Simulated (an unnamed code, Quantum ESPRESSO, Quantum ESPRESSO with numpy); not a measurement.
# LaSb (invented, zincblende type): band edges in two programs, part 3 of 4

How far can the band-edge numbers of LaSb (invented, zincblende type) be trusted? Compute them twice, with different programs.

Quantum ESPRESSO 7.5 and the unnamed code; DFT PBE, scalar-relativistic, plane waves, GBRV ultrasoft pseudopotentials (the session's first sound run).

So far, gap (eV): step 4 (effective masses, Quantum ESPRESSO) 1.31.

## (6) Deformation potentials, Quantum ESPRESSO

Levels of different cells share no zero. Differences between bands need none; single edges are taken against the potential at the nuclei and a deep semicore band.

This step gave:

| Item | Value |
| --- | --- |
| bulk modulus | 32.8 GPa |
| conduction volume potential | 3.415 eV, from the deepest semicore band |
| valence volume potential | 2.393 eV, from the deepest semicore band |
| C11 | 33.6 GPa |
| C12 | 32.3 GPa |
| C44 | 3.6 GPa |
| Ξu of the Δ valleys | -2.347 eV, Herring-Vogt Xi_u of that conduction valley |
| effective acoustic potentials | 3.42 eV, electrons, as the scattering model takes them: the volume part, with a shear part where a uniaxial potential or b and d were obtained; below cubic symmetry the r.m.s. over the strain directions that were run, each counted once |
| volume deformation potential of the gap | 1.023 eV, dE_gap/dlnV |
| pressure coefficient of the gap | -31.2 meV/GPa |

Central differences at +-0.01; hydro per unit volume strain; trig: xy = yz = xz; mean over a degenerate set; potential at the nuclei: smooth potential under a Gaussian of 0.2 Å, mean over atoms; neither reference gives absolute potentials. Deformation, by row:

```tsv
strain	band	point	kx (Å⁻¹)	ky (Å⁻¹)	kz (Å⁻¹)	dE/d(strain), from the electrostatic potential at the nuclei (eV)	the same from the deepest semicore band (eV)	lowest branch less the mean (eV)	highest branch less the mean (eV)
hydro	conduction	W	0.863	-0.432	0	2.439	3.415	-	-
hydro	conduction	(0.13,-0.53,-0.34)	0.863	-0.282	0.052	2.394	3.37	-	-
hydro	conduction	Γ-X 0.82	0.707	0	0	2.338	3.314	-	-
hydro	valence	W	0.863	-0.432	0	1.416	2.393	-	-
zz	conduction	W	0.863	-0.432	0	2.06	3.037	-	-
zz	conduction	W	0.863	0	-0.432	3.187	4.165	-	-
zz	conduction	(0.13,-0.53,-0.34)	0.863	-0.282	0.052	2.64	3.617	-	-
zz	conduction	(0.13,-0.53,-0.34)	0.863	0.052	-0.282	3.107	4.085	-	-
zz	conduction	(0.13,-0.53,-0.34)	-0.282	0.052	0.863	1.425	2.402	-	-
zz	conduction	Γ-X 0.82	0.707	0	0	3.118	4.096	-	-
zz	conduction	Γ-X 0.82	0	0	0.707	0.771	1.748	-	-
zz	valence	W	0.863	-0.432	0	2.143	3.12	-	-
zz	valence	W	0.863	0	-0.432	-0.029	0.949	-	-
trig	conduction	W	0.863	-0.432	0	-0.006	-0.009	-	-
trig	conduction	(0.13,-0.53,-0.34)	0.863	-0.282	0.052	0.12	0.118	-	-
trig	conduction	Γ-X 0.82	0.707	0	0	-0.033	-0.036	-	-
trig	valence	W	0.863	-0.432	0	-0.01	-0.013	-	-
```

One per cent more volume, by uniform scaling, moves the gap of 1.31 eV by +10 meV.

## (7) Zone-centre phonons and dielectric response, Quantum ESPRESSO

Polar scattering is set by the two dielectric constants and the longitudinal optical modes, which linear response at the zone centre gives.

This step: DFT PBE, scalar-relativistic, plane waves, GBRV ultrasoft pseudopotentials (Quantum ESPRESSO 7.5).

Input file ph.in:

```
phonons
 &inputph
    prefix='x',
    outdir='./tmp',
    fildyn='g.dyn',
    tr2_ph=1.0d-16,
    epsil=.true.,
 /
0.000000000 0.000000000 0.000000000
```

Input file scf.in:

```
 &control
    calculation='scf',
    prefix='x',
    outdir='./tmp',
    pseudo_dir='./pseudo',
    tprnfor=.true.,
    tstress=.true.,
 /
 &system
    ibrav=0,
    nat=2,
    ntyp=2,
    ecutwfc=40.0,
    ecutrho=240.0,
    occupations='fixed',
    nbnd=15,
 /
 &electrons
    conv_thr=1.0d-12,
    mixing_beta=0.7,
    electron_maxstep=100,
 /
ATOMIC_SPECIES
 La    138.9055  La.upf
 Sb    121.7600  Sb.upf
CELL_PARAMETERS angstrom
     0.000000000    3.639674833    3.639674833
     3.639674833    0.000000000    3.639674833
     3.639674833    3.639674833    0.000000000
ATOMIC_POSITIONS crystal
 La     0.000000000   0.000000000   0.000000000
 Sb     0.250000000   0.250000000   0.250000000
K_POINTS automatic
 6 6 6 0 0 0
```

Command:

```bash
$ OMP_NUM_THREADS=1 mpirun -n 4 ph.x -nk 4 -in ph.in > ph.out
```

The log of the run:

```text
[banner, memory and clock lines left out]
Program PHONON v.7.5

     ./tmp/x.save/

     IMPORTANT: XC functional enforced from input :
     Exchange-correlation= PBE
                           (   1   4   3   4   0   0   0)
     Any further DFT definition will be discarded
     Please, verify this is what you really want

     G-vector sticks info

     Check: negative core charge=   -0.000004

     negative rho (up, down):  5.119E-02 0.000E+00
     Reading collected, re-writing distributed wavefunctions in ./tmp/

     Number and degeneracy of irreps per q-point
       N         xq(1)         xq(2)         xq(3)   N irreps
       1   0.000000000   0.000000000   0.000000000       2
        3   3

     Calculation of q =    0.0000000   0.0000000   0.0000000

     phonons

     bravais-lattice index     =            0
     lattice parameter (alat)  =       9.7269  a.u.
     unit-cell volume          =     650.7503 (a.u.)^3
     number of atoms/cell      =            2
     number of atomic types    =            2
     kinetic-energy cut-off    =      40.0000  Ry
     charge density cut-off    =     240.0000  Ry
     convergence threshold     =      1.0E-16
     beta                      =       0.7000
     number of iterations used =            4
     Exchange-correlation= PBE
                           (   1   4   3   4   0   0   0)

     celldm(1)=    9.72694  celldm(2)=    0.00000  celldm(3)=    0.00000
     celldm(4)=    0.00000  celldm(5)=    0.00000  celldm(6)=    0.00000

     crystal axes: (cart. coord. in units of alat)
               a(1) = (  0.0000  0.7071  0.7071 )
               a(2) = (  0.7071  0.0000  0.7071 )
               a(3) = (  0.7071  0.7071  0.0000 )

     reciprocal axes: (cart. coord. in units 2 pi/alat)
               b(1) = ( -0.7071  0.7071  0.7071 )
               b(2) = (  0.7071 -0.7071  0.7071 )
               b(3) = (  0.7071  0.7071 -0.7071 )

     Atoms inside the unit cell:

     Cartesian axes

     site n.  atom      mass           positions (alat units)
        1  La    138.9055   tau(    1) = (    0.00000    0.00000    0.00000  )
        2  Sb    121.7600   tau(    2) = (    0.35355    0.35355    0.35355  )

     Computing dynamical matrix for
                    q = (   0.0000000   0.0000000   0.0000000 )

     25 Sym.Ops. (with q -> -q+G )

     G cutoff =  575.1808  (  40821 G-vectors)     FFT grid: ( 48, 48, 48)
     G cutoff =  383.4539  (  22219 G-vectors)  smooth grid: ( 40, 40, 40)
     number of k points=    16
                       cart. coord. in units 2pi/alat
        k(    1) = (   0.0000000   0.0000000   0.0000000), wk =   0.0092593
        k(    2) = (   0.1178511   0.1178511  -0.1178511), wk =   0.0740741
        k(    3) = (   0.2357023   0.2357023  -0.2357023), wk =   0.0740741
        k(    4) = (  -0.3535534  -0.3535534   0.3535534), wk =   0.0370370
        k(    5) = (   0.2357023   0.0000000  -0.0000000), wk =   0.0555556
        k(    6) = (   0.3535534   0.1178511  -0.1178511), wk =   0.2222222
        k(    7) = (  -0.2357023  -0.4714045   0.4714045), wk =   0.2222222
        k(    8) = (  -0.1178511  -0.3535534   0.3535534), wk =   0.2222222
        k(    9) = (   0.0000000  -0.2357023   0.2357023), wk =   0.1111111
        k(   10) = (   0.4714045   0.0000000  -0.0000000), wk =   0.0555556
        k(   11) = (  -0.1178511  -0.5892557   0.5892557), wk =   0.2222222
        k(   12) = (  -0.0000000  -0.4714045   0.4714045), wk =   0.1111111
        k(   13) = (  -0.7071068   0.0000000   0.0000000), wk =   0.0277778
        k(   14) = (  -0.2357023  -0.4714045   0.7071068), wk =   0.2222222
        k(   15) = (  -0.1178511  -0.3535534   0.5892557), wk =   0.2222222
        k(   16) = (  -0.7071068   0.2357023   0.0000000), wk =   0.1111111

     PseudoPot. # 1 for La read from file:
     ./pseudo/La.upf
     Pseudo is Ultrasoft + core correction, Zval = 11.0
     Using radial grid of  995 points,  8 beta functions with:
                l(1) =   0
                l(2) =   0
                l(3) =   1
                l(4) =   1
                l(5) =   2
                l(6) =   2
                l(7) =   3
                l(8) =   3
     Q(r) pseudized with  8 coefficients,  rinner =    1.700   1.700   1.700
                                                       1.700   1.700   1.700
                                                       1.700

     PseudoPot. # 2 for Sb read from file:
     ./pseudo/Sb.upf
     Pseudo is Ultrasoft + core correction, Zval = 15.0
     Using radial grid of  891 points,  6 beta functions with:
                l(1) =   0
                l(2) =   0
                l(3) =   1
                l(4) =   1
                l(5) =   2
                l(6) =   2
     Q(r) pseudized with  8 coefficients,  rinner =    1.350   1.350   1.350
                                                       1.350   1.350

     Mode symmetry, T_d (-43m)  point group:

     Electric field:
     Dielectric constant
     Born effective charges as d Force / d E

     Atomic displacements:
     There are    2 irreducible representations

     Representation     1      3 modes -  To be done

     Representation     2      3 modes -  To be done

     Alpha used in Ewald sum =   2.3000

     negative rho (up, down):  5.119E-02 0.000E+00

     Electric Fields Calculation

      thresh= 1.000E-02 alpha_mix =  0.700 |ddv_scf|^2 =  6.737E-07

      thresh= 8.208E-05 alpha_mix =  0.700 |ddv_scf|^2 =  1.736E-07

      thresh= 4.166E-05 alpha_mix =  0.700 |ddv_scf|^2 =  2.496E-09

      thresh= 4.996E-06 alpha_mix =  0.700 |ddv_scf|^2 =  4.353E-10

      thresh= 2.086E-06 alpha_mix =  0.700 |ddv_scf|^2 =  6.785E-12

      thresh= 2.605E-07 alpha_mix =  0.700 |ddv_scf|^2 =  9.424E-14

      thresh= 3.070E-08 alpha_mix =  0.700 |ddv_scf|^2 =  3.289E-15

      thresh= 5.735E-09 alpha_mix =  0.700 |ddv_scf|^2 =  1.257E-16

      thresh= 1.121E-09 alpha_mix =  0.700 |ddv_scf|^2 =  3.605E-18

     End of electric fields calculation

          Dielectric constant in cartesian axis

          (       8.255563117      -0.000000000       0.000000000 )
          (      -0.000000000       8.255563117      -0.000000000 )
          (      -0.000000000      -0.000000000       8.255563117 )

          Effective charges (d Force / dE) in cartesian axis without acoustic sum rule applied (asr)

           atom    1  La    Mean Z*:        3.03633
      Ex  (        3.03633       -0.00000        0.00000 )
      Ey  (       -0.00000        3.03633        0.00000 )
      Ez  (        0.00000        0.00000        3.03633 )
           atom    2  Sb    Mean Z*:       -3.03423
      Ex  (       -3.03423        0.00000        0.00000 )
      Ey  (        0.00000       -3.03423        0.00000 )
      Ez  (        0.00000       -0.00000       -3.03423 )

          Effective charges Sum: Mean:        0.00209
              0.00209       -0.00000        0.00000
             -0.00000        0.00209       -0.00000
              0.00000        0.00000        0.00209

          Effective charges (d Force / dE) in cartesian axis with asr applied:
           atom    1  La    Mean Z*:        3.03528
      E*x (        3.03528       -0.00000       -0.00000 )
      E*y (       -0.00000        3.03528        0.00000 )
      E*z (       -0.00000        0.00000        3.03528 )
           atom    2  Sb    Mean Z*:       -3.03528
      E*x (       -3.03528        0.00000        0.00000 )
      E*y (        0.00000       -3.03528       -0.00000 )
      E*z (        0.00000       -0.00000       -3.03528 )

     Representation #   1 modes #   1   2   3

     Self-consistent Calculation

      thresh= 1.000E-02 alpha_mix =  0.700 |ddv_scf|^2 =  1.746E-06

      thresh= 1.322E-04 alpha_mix =  0.700 |ddv_scf|^2 =  5.988E-07

      thresh= 7.738E-05 alpha_mix =  0.700 |ddv_scf|^2 =  1.831E-09

      thresh= 4.279E-06 alpha_mix =  0.700 |ddv_scf|^2 =  1.962E-10

      thresh= 1.401E-06 alpha_mix =  0.700 |ddv_scf|^2 =  4.091E-12

      thresh= 2.023E-07 alpha_mix =  0.700 |ddv_scf|^2 =  1.158E-13

      thresh= 3.402E-08 alpha_mix =  0.700 |ddv_scf|^2 =  1.810E-15

      thresh= 4.254E-09 alpha_mix =  0.700 |ddv_scf|^2 =  6.692E-17

     End of self-consistent calculation

     Convergence has been achieved

     Representation #   2 modes #   4   5   6

     Self-consistent Calculation

      thresh= 1.000E-02 alpha_mix =  0.700 |ddv_scf|^2 =  2.755E-07

      thresh= 5.249E-05 alpha_mix =  0.700 |ddv_scf|^2 =  8.378E-08

      thresh= 2.895E-05 alpha_mix =  0.700 |ddv_scf|^2 =  6.073E-10

      thresh= 2.464E-06 alpha_mix =  0.700 |ddv_scf|^2 =  8.152E-11

      thresh= 9.029E-07 alpha_mix =  0.700 |ddv_scf|^2 =  4.814E-13

      thresh= 6.938E-08 alpha_mix =  0.700 |ddv_scf|^2 =  3.700E-15

      thresh= 6.083E-09 alpha_mix =  0.700 |ddv_scf|^2 =  1.000E-16

      thresh= 1.000E-09 alpha_mix =  0.700 |ddv_scf|^2 =  4.507E-18

     End of self-consistent calculation

     Convergence has been achieved

     Number of q in the star =    1
     List of q in the star:
          1   0.000000000   0.000000000   0.000000000

          Dielectric constant in cartesian axis

          (       8.255563117      -0.000000000       0.000000000 )
          (      -0.000000000       8.255563117      -0.000000000 )
          (      -0.000000000      -0.000000000       8.255563117 )

          Effective charges (d Force / dE) in cartesian axis without acoustic sum rule applied (asr)

           atom    1  La    Mean Z*:        3.03633
      Ex  (        3.03633       -0.00000        0.00000 )
      Ey  (       -0.00000        3.03633        0.00000 )
      Ez  (        0.00000        0.00000        3.03633 )
           atom    2  Sb    Mean Z*:       -3.03423
      Ex  (       -3.03423        0.00000        0.00000 )
      Ey  (        0.00000       -3.03423        0.00000 )
      Ez  (        0.00000       -0.00000       -3.03423 )

          Effective charges Sum: Mean:        0.00209
              0.00209       -0.00000        0.00000
             -0.00000        0.00209       -0.00000
              0.00000        0.00000        0.00209

          Effective charges (d Force / dE) in cartesian axis with asr applied:
           atom    1  La    Mean Z*:        3.03528
      E*x (        3.03528       -0.00000       -0.00000 )
      E*y (       -0.00000        3.03528        0.00000 )
      E*z (       -0.00000        0.00000        3.03528 )
           atom    2  Sb    Mean Z*:       -3.03528
      E*x (       -3.03528        0.00000        0.00000 )
      E*y (        0.00000       -3.03528       -0.00000 )
      E*z (        0.00000       -0.00000       -3.03528 )

     Diagonalizing the dynamical matrix

     q = (    0.000000000   0.000000000   0.000000000 )

 **************************************************************************
     freq (    1) =      -0.141068 [THz] =      -4.705525 [cm-1]
     freq (    2) =      -0.141068 [THz] =      -4.705525 [cm-1]
     freq (    3) =      -0.141068 [THz] =      -4.705525 [cm-1]
     freq (    4) =       3.987344 [THz] =     133.003477 [cm-1]
     freq (    5) =       3.987344 [THz] =     133.003477 [cm-1]
     freq (    6) =       3.987344 [THz] =     133.003477 [cm-1]
 **************************************************************************

     Mode symmetry, T_d (-43m)  point group:

     freq (   1-   3) =         -4.7  [cm-1]   --> T_2  G_15 P_4   I+R
     freq (   4-   6) =        133.0  [cm-1]   --> T_2  G_15 P_4   I+R
```

This step gave:

```yaml
gamma_frequencies: -4.71, -4.71, -4.71, 133, 133, 133 cm⁻¹ (negative: imaginary), no sum rule, no LO-TO term
gamma_symmetry: T_2 G_15 P_4 I+R, T_2 G_15 P_4 I+R, T_2 G_15 P_4 I+R, T_2 G_15 P_4 I+R, T_2 G_15 P_4 I+R, T_2 G_15 P_4 I+R
```

ε∞:

```
8.26 0.00 0.00
0.00 8.26 0.00
0.00 0.00 8.26
```

Born charge (rows field, columns displacement), before the sum rule (e), principal values of the symmetric part by kind of site:

```tsv
atom	atoms with these values	low	middle	high	mean
La1	1	3.04	3.04	3.04	3.04
Sb2	1	-3.03	-3.03	-3.03	-3.03
```

In full for Sb2:

```
-3.03  0.00  0.00
 0.00 -3.03  0.00
 0.00  0.00 -3.03
```

Normalised displacements of the dynamical-matrix file; no sum rule. Modes at Γ, with each element's share of the kinetic energy:

```tsv
mode	frequency (cm⁻¹)	symmetry	La %	Sb %
1	-4.7	T_2 G_15 P_4 I+R	53	47
2	-4.7	T_2 G_15 P_4 I+R	53	47
3	-4.7	T_2 G_15 P_4 I+R	53	47
4	133.0	T_2 G_15 P_4 I+R	47	53
5	133.0	T_2 G_15 P_4 I+R	47	53
6	133.0	T_2 G_15 P_4 I+R	47	53
```

Displacements in mode 5 (133.0 cm⁻¹), the largest set to 1:
```
La1  0.00 -0.07 -0.88
Sb2  0.00  0.08  1.00
```

The ε∞ is isotropic, 8.26. Mean Born charge (rows field, columns displacement), before the sum rule: La1 3.04, Sb2 -3.03 e.

## (8) Modes, infrared intensities and the static constant, Quantum ESPRESSO

The dynamical matrix is diagonalised with the sum rule, and the modes' dipoles give the ionic part of the static constant.

Input file dynmat.in:

```
 &input
    fildyn='g.dyn',
    asr='simple',
    fileig='dynmat.eig',
    lperm=.true.,
 /
```

Command:

```bash
$ dynmat.x -in dynmat.in > dynmat.out
```

The log of the run:

```text
[banner, memory and clock lines left out]
Program DYNMAT v.7.5

     Reading Dynamical Matrix from file g.dyn
     ...Force constants read
     ...epsilon and Z* read
     A direction for q was not specified:TO-LO splitting will be absent

     Polarizability (A^3 units)
     multiply by 0.292524 for Clausius-Mossotti correction
        55.677409   -0.000000   -0.000000
        -0.000000   55.677409   -0.000000
         0.000000   -0.000000   55.677409

     IR activities are in (D/A)^2/amu units

# mode   [cm-1]    [THz]      IR
    1     -0.00   -0.0000    0.0000
    2     -0.00   -0.0000    0.0000
    3      0.00    0.0000    0.0000
    4    133.10    3.9901    3.2759
    5    133.10    3.9901    3.2759
    6    133.10    3.9901    3.2759

Electronic dielectric permittivity tensor (relative, adimensional)
         8.255563   -0.000000   -0.000000
        -0.000000    8.255563   -0.000000
         0.000000   -0.000000    8.255563

 ... with zone-center polar mode contributions
        12.345576    0.000000    0.000000
         0.000000   12.345576    0.000000
         0.000000    0.000000   12.345576
```

Numbers from this step:

```
frequencies : 0, 0, 0, 133.1, 133.1, 133.1 cm⁻¹
```

Unit eigenvectors of the mass-weighted matrix after the sum rule; no LO-TO term. The modes at Γ (shares of kinetic energy by element, %):

```tsv
mode	frequency (cm⁻¹)	symmetry	La %	Sb %
1	0.0	T_2 G_15 P_4 I+R	53	47
2	0.0	T_2 G_15 P_4 I+R	53	47
3	0.0	T_2 G_15 P_4 I+R	53	47
4	133.1	T_2 G_15 P_4 I+R	47	53
5	133.1	T_2 G_15 P_4 I+R	47	53
6	133.1	T_2 G_15 P_4 I+R	47	53
```

Each mode apart, no LO-TO term. Lines of the infrared spectrum (strongest = 100):

```tsv
position (cm⁻¹)	lines merged	label	IR intensity, relative
133	3	T_2 G_15 P_4 I+R	100
```

ε₀ (ions relaxed, fixed cell):

```
12.35  0.00  0.00
 0.00 12.35  0.00
 0.00  0.00 12.35
```

The highest mode in this list at Γ, 133.1 cm⁻¹, has its largest share on Sb (53 % of the kinetic energy). The infrared spectrum is led by the line at 133 cm⁻¹ (T_2 G_15 P_4 I+R).

(Part 3 of 4 ends here.)

[Launcher and loader lines and one remark on files are left out of these logs.]

[Logs are printed without paths, hosts, clocks, repeated set-up lines and the standing remarks that a program may print on its own settings, such as how far it seeks lower states.]

[Hosts, paths, dates, database ids (printed as entryN), source tags and the programs' standing remarks are cut or masked in the printed files.]
